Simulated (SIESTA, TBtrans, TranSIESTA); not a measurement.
**1 layer of graphene between Cu(111) leads, 3.2 Å off each face (relaxed at zero bias, lead layers held): electron transport, first of a series**

How does the conductance change along a series of junctions, the first being 1 layer of graphene between Cu(111) leads, 3.2 Å off each face (relaxed at zero bias, lead layers held)? The current runs along the third cell vector; the first and last atoms are layers of the leads.

Method: PBE, numerical atomic orbitals (DZP), PseudoDojo norm-conserving files converted to PSML; Green functions with half-infinite leads, in the first sound run; inputs show where later runs differ, in SIESTA 5.4.2 and TBtrans 5.4.2.

In doubt: a PseudoDojo file used here is known to give poor structures and forces, which bears on pressures, cells, forces and phonons.

### Step 1. The structure

The cell holds 15 atoms: 13 Cu and 2 C. Its edges and angles: a = 2.574 Å, b = 2.574 Å, c = 31.619 Å, α = 90.0°, β = 90.0°, γ = 60.0°. Regions: left electrode layer, 3 atoms (3 Cu); scattering region, 9 atoms (7 Cu and 2 C); right electrode layer, 3 atoms (3 Cu). The structure's axis is c.

### Step 2. Relaxing the channel

The cell was put together by a script, and a conductance hangs on how the channel binds, so the channel relaxes first, in a cell of fixed length. The input lists the atoms that are held; the electrode layers are among them, since they must match the electrode run.

Contents of RELAX.fdf:

```
SystemLabel RELAX
NumberOfAtoms 15
NumberOfSpecies 2
%block ChemicalSpeciesLabel
  1 29 Cu
  2 6 C
%endblock ChemicalSpeciesLabel
LatticeConstant 1.0 Ang
%block LatticeVectors
  2.573869 0.000000 0.000000
  1.286934 2.229036 0.000000
  0.000000 0.000000 31.618660
%endblock LatticeVectors
AtomicCoordinatesFormat Ang
%block AtomicCoordinatesAndAtomicSpecies
  0.000000 0.000000 1.050777 1
  1.286934 0.743012 3.152332 1
  2.573869 1.486024 5.253887 1
  0.000000 0.000000 7.355442 1
  1.286934 0.743012 9.456997 1
  2.573869 1.486024 11.558552 1
  2.573869 1.486024 14.758552 2
  0.000000 0.000000 14.758552 2
  2.573869 1.486024 17.958552 1
  0.000000 0.000000 20.060107 1
  1.286934 0.743012 22.161662 1
  2.573869 1.486024 24.263217 1
  0.000000 0.000000 26.364772 1
  1.286934 0.743012 28.466327 1
  2.573869 1.486024 30.567882 1
%endblock AtomicCoordinatesAndAtomicSpecies
XC.Functional GGA
XC.Authors PBE
PAO.BasisSize DZP
PAO.EnergyShift 0.01 Ry
PAO.SplitNorm 0.15
Mesh.Cutoff 200 Ry
ElectronicTemperature 1200 K
Spin non-polarized
MaxSCFIterations 100
SCF.MustConverge false
SCF.DM.Tolerance 0.001
SCF.H.Tolerance 0.01 eV
SCF.Mixer.Method Pulay
SCF.Mixer.Weight 0.1
SCF.Mixer.History 8
WriteMullikenPop 1
%block kgrid.MonkhorstPack
  4 0 0 0.0
  0 4 0 0.0
  0 0 1 0.0
%endblock kgrid.MonkhorstPack
Diag.ParallelOverK true
MD.TypeOfRun Broyden
MD.Steps 14
MD.MaxForceTol 0.1 eV/Ang
MD.MaxDispl 0.15 Ang
Geometry.Must.Converge false
WriteForces true
WriteMDXmol true
%block Geometry.Constraints
  atom [1 -- 3]
  atom [13 -- 15]
%endblock Geometry.Constraints
```

Started as:

```console
> OMP_NUM_THREADS=1 mpirun -n 4 siesta RELAX.fdf > rlx0.out
```

Log:

```text
[set-up: chosen lines alone; mixer, timer, moment and ruler lines and repeats of a warning are left out throughout]
                           *  WELCOME TO SIESTA  *
reinit: Reading from file RELAX.fdf
reinit: System Label: RELAX
Semicore shell(s) with  8 electrons included in the valence for Cu
%block PAO.Basis                 # Define Basis set
# WARNING: This information might be incomplete!
Cu                    5                    # Species label, number of l-shells
 n=3   0   1                         # n, l, Nzeta
   2.152
   1.000
 n=4   0   2                         # n, l, Nzeta
   6.292      4.520
   1.000      1.000
 n=3   1   1                         # n, l, Nzeta
   2.384
   1.000
 n=4   1   1                         # n, l, Nzeta
   6.292
   1.000
 n=3   2   2                         # n, l, Nzeta
   4.057      2.474
   1.000      1.000
C                     2                    # Species label, number of l-shells
 n=2   0   2                         # n, l, Nzeta
   4.484      3.048
   1.000      1.000
 n=2   1   2 P   1                   # n, l, Nzeta, Polarization, NzetaPol
   5.436      3.692
   1.000      1.000
%endblock PAO.Basis
siesta: System type = bulk
initatomlists: Number of atoms, orbitals, and projectors:     15   273   250
redata: Spin configuration                          = none
redata: Mesh Cutoff                                 =   200.0000 Ry
redata: Max. number of SCF Iter                     =      100
Total number of electrons:   255.000000
siesta: k-grid: Number of k-points = 11
  [ 1 -- 3 ]
  [ 13 -- 15 ]
                        Begin Broyden opt. move =      0
Attempting to read DM from file... Failed...
InitMesh: MESH = 20 x 20 x 270 = 108000
InitMesh: Mesh cutoff (required, used) =   200.000   201.531 Ry
[...]
iscf     Eharris(eV)        E_KS(eV)     FreeEng(eV)     dDmax    Ef(eV) dHmax(eV)
   scf:    1   -63758.675609   -66189.098807   -66189.810849  3.101591  3.521606377.271063
   scf:    2   263160.557756    37773.796429    37773.680881 51.316606  6.190782**********
   scf:    3   -40092.922515   -64731.787452   -64732.159017 52.205323  2.434684589.276129
   scf:    4   -65576.177018   -66839.023614   -66839.508718  1.613598  1.434363159.261687
   scf:    5   -66776.870268   -67189.333059   -67189.720275  0.507116  0.241147129.194517
   scf:    6   -66752.558556   -67148.342822   -67148.601453  0.242688 -0.052730144.990560
   scf:    7   -67310.592750   -67346.953386   -67347.240591  0.130108 -0.168722 35.788645
   scf:    8   -67333.271744   -67355.364657   -67355.656534  0.228150 -0.499887 60.798945
   scf:    9   -67375.143898   -67370.791895   -67371.053855  0.250929 -0.889628 34.714277
   scf:   10   -67373.470240   -67378.443062   -67378.725139  0.124183 -0.808544  9.657103
   scf:   11   -67384.123606   -67382.727117   -67382.970588  0.222523 -1.224034  4.786476
   scf:   12   -67382.514257   -67382.695073   -67382.937485  0.030232 -1.271853  5.537134
   scf:   13   -67382.826853   -67382.779060   -67383.022506  0.005982 -1.283429  4.402773
   scf:   14   -67383.028299   -67382.943499   -67383.190585  0.020301 -1.284368  1.899067
   scf:   15   -67382.964060   -67382.972641   -67383.221800  0.014873 -1.286988  0.837885
   scf:   16   -67382.974879   -67382.977052   -67383.226129  0.002239 -1.288927  0.314484
[... further lines left out ...]
   scf:    3   -67401.436500   -67382.519152   -67382.771477  0.393936 -1.344365  7.633309
   scf:    4   -67382.930550   -67382.935662   -67383.188398  0.006645 -1.345020  2.027579
   scf:    5   -67382.990395   -67382.975433   -67383.227374  0.002473 -1.345817  0.867628
   scf:    6   -67382.981354   -67382.979049   -67383.230868  0.000510 -1.345924  0.528738
   scf:    7   -67382.982584   -67382.981365   -67383.233196  0.000781 -1.345880  0.232252
   scf:    8   -67382.981942   -67382.981750   -67383.233580  0.000171 -1.345826  0.073700
   scf:    9   -67382.981790   -67382.981778   -67383.233625  0.000152 -1.345760  0.034727
   scf:   10   -67382.981763   -67382.981774   -67383.233639  0.000160 -1.345706  0.008011
SCF Convergence by DM+H criterion
max |DM_out - DM_in|         :     0.0001596084
max |H_out - H_in|      (eV) :     0.0080111842
SCF cycle converged after 10 iterations
[...]
siesta: E_KS(eV) =           -67382.9818
[...]
Max    0.139941    constrained
[...]
Begin Broyden opt. move =      2
[...]
InitMesh: MESH = 20 x 20 x 270 = 108000
InitMesh: Mesh cutoff (required, used) =   200.000   201.531 Ry
[...]
iscf     Eharris(eV)        E_KS(eV)     FreeEng(eV)     dDmax    Ef(eV) dHmax(eV)
   scf:    1   -67351.018429   -67372.428114   -67372.684006  0.047428 -1.318619 35.104979
   scf:    2   424198.788983    96013.422602    96013.172860 73.253169  6.132944**********
   scf:    3   -69442.710032   -67379.750018   -67380.003636 73.211327 -1.330913 17.804528
   scf:    4   -67377.185034   -67380.467820   -67380.715671  0.027899 -1.340717 16.327430
   scf:    5   -67382.791177   -67382.526686   -67382.772711  0.013803 -1.346413  7.671079
   scf:    6   -67383.037475   -67382.822385   -67383.069772  0.003735 -1.346036  4.592664
   scf:    7   -67383.033547   -67382.954676   -67383.203288  0.004520 -1.345615  2.152511
   scf:    8   -67382.990127   -67382.975055   -67383.223847  0.001396 -1.345868  1.402668
   scf:    9   -67382.992286   -67382.984997   -67383.234042  0.001007 -1.346165  0.842739
   scf:   10   -67382.991331   -67382.990095   -67383.239463  0.001151 -1.346343  0.119330
   scf:   11   -67382.990148   -67382.990223   -67383.239634  0.000514 -1.346464  0.042331
   scf:   12   -67382.990214   -67382.990225   -67383.239657  0.000226 -1.346474  0.013515
   scf:   13   -67382.990178   -67382.990202   -67383.239659  0.000132 -1.346523  0.018028
   scf:   14   -67382.990194   -67382.990199   -67383.239662  0.000092 -1.346599  0.011262
   scf:   15   -67382.990192   -67382.990196   -67383.239662  0.000030 -1.346686  0.014788
   scf:   16   -67382.990196   -67382.990197   -67383.239664  0.000047 -1.346805  0.006821
SCF Convergence by DM+H criterion
max |DM_out - DM_in|         :     0.0000467869
max |H_out - H_in|      (eV) :     0.0068210217
SCF cycle converged after 16 iterations
[...]
siesta: E_KS(eV) =           -67382.9902
[...]
Max    0.081675    constrained
[...]
outcoor: Relaxed atomic coordinates (Ang):
[...]
siesta: Final energy (eV):
siesta:  Band Struct. =   -9259.256805
siesta:       Kinetic =   30964.816935
siesta:       Hartree =   50219.567181
siesta:         Edftu =       0.000000
siesta:       Eso     =       0.000000
siesta:    Ext. field =       0.000000
siesta:         Exch. =   -7933.086118
siesta:         Corr. =    -425.045592
siesta:     Bulk bias =       0.000000
siesta:   Exch.-corr. =   -8358.131710
siesta:  Ion-electron = -132014.324518
siesta:       Ion-ion =   -8194.918085
siesta:       Ekinion =       0.000000
siesta: D3 dispersion =       0.000000
siesta:         Total =  -67382.990197
siesta:         Fermi =      -1.346805
[...]
WARNING: BASIS_ENTHALPY and BASIS_HARRIS_ENTHALPY files are deprecated. They will be removed in future releases.
[...]
Mulliken Atomic Populations:
Atom #   charge [q] valence [e]  Species
     1    -0.000381   19.000381  Cu
     2    -0.001204   19.001204  Cu
     3     0.000135   18.999865  Cu
     4    -0.006941   19.006941  Cu
     5    -0.045013   19.045013  Cu
     6     0.006199   18.993801  Cu
     7     0.035904    3.964096  C
     8     0.056307    3.943693  C
     9    -0.001372   19.001372  Cu
    10    -0.036765   19.036765  Cu
    11    -0.006350   19.006350  Cu
    12    -0.000487   19.000487  Cu
    13    -0.001630   19.001630  Cu
    14     0.000573   18.999427  Cu
    15     0.001025   18.998975  Cu
--------------------
 Total     0.000000
[...]
Job completed
Job completed
```

It took 32 s on 4 MPI ranks of Arm Neoverse V1, shared host; peak memory 0.77 GiB.

Relaxation path:

| step | energy less that of the first step (eV) |
| --- | --- |
| 1 | 0.0000 |
| 2 | -0.0016 |

The atoms that moved most (Å):

| atom | dx | dy | dz | length |
| --- | --- | --- | --- | --- |
| Cu5 | 0.000 | 0.000 | -0.028 | 0.028 |
| Cu10 | 0.000 | 0.000 | 0.028 | 0.028 |
| Cu9 | 0.000 | 0.000 | 0.016 | 0.016 |
| Cu6 | 0.000 | 0.000 | -0.014 | 0.014 |
| Cu4 | 0.000 | 0.000 | 0.008 | 0.008 |
| Cu11 | 0.000 | 0.000 | -0.005 | 0.005 |

The relaxed structure:

```xyz
15
Lattice="2.5739 0.0000 0.0000 1.2869 2.2290 0.0000 0.0000 0.0000 31.6187" Properties=species:S:1:pos:R:3 pbc="T T T"
Cu    0.0000    0.0000    1.0508
Cu    1.2869    0.7430    3.1523
Cu    2.5739    1.4860    5.2539
Cu    0.0000    0.0000    7.3636
Cu    1.2873    0.7432    9.4290
Cu    2.5735    1.4858   11.5448
C     2.5740    1.4861   14.7569
C    -0.0001   -0.0001   14.7561
Cu    2.5735    1.4858   17.9746
Cu    0.0000    0.0000   20.0881
Cu    1.2873    0.7432   22.1565
Cu    2.5735    1.4858   24.2611
Cu    0.0000    0.0000   26.3648
Cu    1.2869    0.7430   28.4663
Cu    2.5739    1.4860   30.5679
```

Numbers from this step:

| Item | Value |
| --- | --- |
| free energy | -67383.2397 eV |
| Fermi energy | -1.347 eV |
| orbitals | 273 |
| largest force component on a free atom | 0.08167 eV/Å |
| geometry steps | 3 |

The path lists 2 of the run's 3 geometries; the energy of the last one is missing from the table. From the first geometry to the last the energy changes by -0.01000 eV.

### Step 3. Bulk run of the lead

This step: PBE, numerical atomic orbitals (DZP), PseudoDojo norm-conserving files converted to PSML; periodic bulk run (SIESTA 5.4.2).

System of this step: principal layer of the lead. The cell holds 3 atoms: 3 Cu. Its edges and angles: a = 2.574 Å, b = 2.574 Å, c = 6.305 Å, α = 90.0°, β = 90.0°, γ = 60.0°. The structure's axis is c.

First the electrode alone: a periodic run of one principal layer, saved for the self-energies. Its Fermi level is the reference for all that follows.

Contents of ELEC.fdf:

```
SystemLabel ELEC
NumberOfAtoms 3
NumberOfSpecies 2
%block ChemicalSpeciesLabel
  1 29 Cu
  2 6 C
%endblock ChemicalSpeciesLabel
LatticeConstant 1.0 Ang
%block LatticeVectors
  2.573869 0.000000 0.000000
  1.286934 2.229036 0.000000
  0.000000 0.000000 6.304665
%endblock LatticeVectors
AtomicCoordinatesFormat Ang
%block AtomicCoordinatesAndAtomicSpecies
  0.000000 0.000000 1.050777 1
  1.286934 0.743012 3.152332 1
  2.573869 1.486024 5.253887 1
%endblock AtomicCoordinatesAndAtomicSpecies
XC.Functional GGA
XC.Authors PBE
PAO.BasisSize DZP
PAO.EnergyShift 0.01 Ry
PAO.SplitNorm 0.15
Mesh.Cutoff 300 Ry
ElectronicTemperature 300 K
Spin non-polarized
MaxSCFIterations 200
SCF.MustConverge true
SCF.DM.Tolerance 0.0001
SCF.H.Tolerance 0.001 eV
SCF.Mixer.Method Pulay
SCF.Mixer.Weight 0.05
SCF.Mixer.History 10
WriteMullikenPop 1
%block kgrid.MonkhorstPack
  10 0 0 0.0
  0 10 0 0.0
  0 0 16 0.0
%endblock kgrid.MonkhorstPack
Diag.ParallelOverK true
TS.HS.Save true
TS.DE.Save true
```

Started as:

```console
> OMP_NUM_THREADS=1 mpirun -n 4 siesta ELEC.fdf > s0.lead.out
```

Log:

```text
[set-up: chosen lines alone; mixer, timer, moment and ruler lines and repeats of a warning are left out throughout]
                           *  WELCOME TO SIESTA  *
reinit: Reading from file ELEC.fdf
reinit: System Label: ELEC
Semicore shell(s) with  8 electrons included in the valence for Cu
%block PAO.Basis                 # Define Basis set
# WARNING: This information might be incomplete!
Cu                    5                    # Species label, number of l-shells
 n=3   0   1                         # n, l, Nzeta
   2.152
   1.000
 n=4   0   2                         # n, l, Nzeta
   6.292      4.520
   1.000      1.000
 n=3   1   1                         # n, l, Nzeta
   2.384
   1.000
 n=4   1   1                         # n, l, Nzeta
   6.292
   1.000
 n=3   2   2                         # n, l, Nzeta
   4.057      2.474
   1.000      1.000
C                     2                    # Species label, number of l-shells
 n=2   0   2                         # n, l, Nzeta
   4.484      3.048
   1.000      1.000
 n=2   1   2 P   1                   # n, l, Nzeta, Polarization, NzetaPol
   5.436      3.692
   1.000      1.000
%endblock PAO.Basis
siesta: System type = bulk
initatomlists: Number of atoms, orbitals, and projectors:      3    57    54
redata: Spin configuration                          = none
redata: Mesh Cutoff                                 =   300.0000 Ry
redata: Max. number of SCF Iter                     =      200
Total number of electrons:    57.000000
siesta: k-grid: Number of k-points = 860
Attempting to read DM from file... Failed...
InitMesh: MESH = 24 x 24 x 72 = 41472
InitMesh: Mesh cutoff (required, used) =   300.000   320.398 Ry
[...]
iscf     Eharris(eV)        E_KS(eV)     FreeEng(eV)     dDmax    Ef(eV) dHmax(eV)
   scf:    1   -15344.131937   -15433.377579   -15433.385290  1.852031  3.752233 26.736284
   scf:    2   -15457.492676   -15445.823510   -15445.830769  0.358534  2.918923 22.424273
   scf:    3   -15483.107431   -15474.978180   -15474.980257  1.241837 -0.849146  0.224823
   scf:    4   -15474.995008   -15474.990156   -15474.992374  0.023111 -0.817094  0.262112
   scf:    5   -15474.980132   -15474.987189   -15474.989606  0.070566 -0.986134  0.273293
   scf:    6   -15474.995264   -15474.992288   -15474.994626  0.016340 -0.992355  0.074581
   scf:    7   -15474.987157   -15474.990872   -15474.993134  0.008142 -1.040005  0.177979
   scf:    8   -15474.993247   -15474.992580   -15474.994893  0.005737 -1.014231  0.011071
mix: Pulay -- inversion failed, > SVD [rank/size] 4 / 7
   scf:    9   -15474.992582   -15474.992583   -15474.994900  0.000868 -1.014512  0.002954
   scf:   10   -15474.992583   -15474.992583   -15474.994900  0.000024 -1.014362  0.002208
   scf:   11   -15474.992583   -15474.992583   -15474.994900  0.000024 -1.014256  0.002043
   scf:   12   -15474.992583   -15474.992583   -15474.994900  0.000310 -1.012719  0.000623
   scf:   13   -15474.992583   -15474.992584   -15474.994899  0.000277 -1.013174  0.003967
   scf:   14   -15474.992583   -15474.992583   -15474.994900  0.000167 -1.012782  0.000613
   scf:   15   -15474.992583   -15474.992583   -15474.994900  0.000033 -1.012716  0.000002
SCF Convergence by DM+H criterion
max |DM_out - DM_in|         :     0.0000325302
max |H_out - H_in|      (eV) :     0.0000022300
SCF cycle converged after 15 iterations
[...]
siesta: E_KS(eV) =           -15474.9926
[...]
Max    0.000018    constrained
[...]
siesta: Final energy (eV):
siesta:  Band Struct. =   -2094.296910
siesta:       Kinetic =    7095.382599
siesta:       Hartree =    4651.602925
siesta:         Edftu =       0.000000
siesta:       Eso     =       0.000000
siesta:    Ext. field =       0.000000
siesta:         Exch. =   -1806.920002
siesta:         Corr. =     -95.827488
siesta:     Bulk bias =       0.000000
siesta:   Exch.-corr. =   -1902.747491
siesta:  Ion-electron =  -16525.326271
siesta:       Ion-ion =   -8793.904346
siesta:       Ekinion =       0.000000
siesta: D3 dispersion =       0.000000
siesta:         Total =  -15474.992583
siesta:         Fermi =      -1.012716
[...]
WARNING: BASIS_ENTHALPY and BASIS_HARRIS_ENTHALPY files are deprecated. They will be removed in future releases.
[...]
Mulliken Atomic Populations:
Atom #   charge [q] valence [e]  Species
     1    -0.000000   19.000000  Cu
     2     0.000000   19.000000  Cu
     3    -0.000000   19.000000  Cu
--------------------
 Total     0.000000
[...]
Job completed
Job completed
```

Elapsed: 14 s, on 4 MPI ranks; peak memory 0.65 GiB.

Numbers from this step:

| Property | Result |
| --- | --- |
| free energy | -15474.9949 eV |
| Fermi energy | -1.013 eV |
| orbitals | 57 |
| largest coupling past the next principal layer | 0 eV |

SIESTA lists orbital radii in bohr. The longest on the lead's atoms, 6.29 bohr, is 3.33 Å, so two such orbitals overlap up to 6.66 Å; the nearest atoms of layers two apart are 8.54 Å apart. The projectors of the pseudopotentials let the Hamiltonian reach a little farther than the overlap.

The open system couples each principal layer to its neighbours alone. The stored Hamiltonian has no element past the next layer.

(Continued in part 2 of 3.)

[Logs are printed without paths, hosts, clocks, repeated set-up lines and the standing remarks that a program may print on its own settings, such as how far it seeks lower states.]

[Hosts, paths, dates, database ids (printed as entryN), source tags and the programs' standing remarks are cut or masked in the printed files.]

[The hand estimate by Mott's formula is printed only where it lies within 25 % of the full integral.]
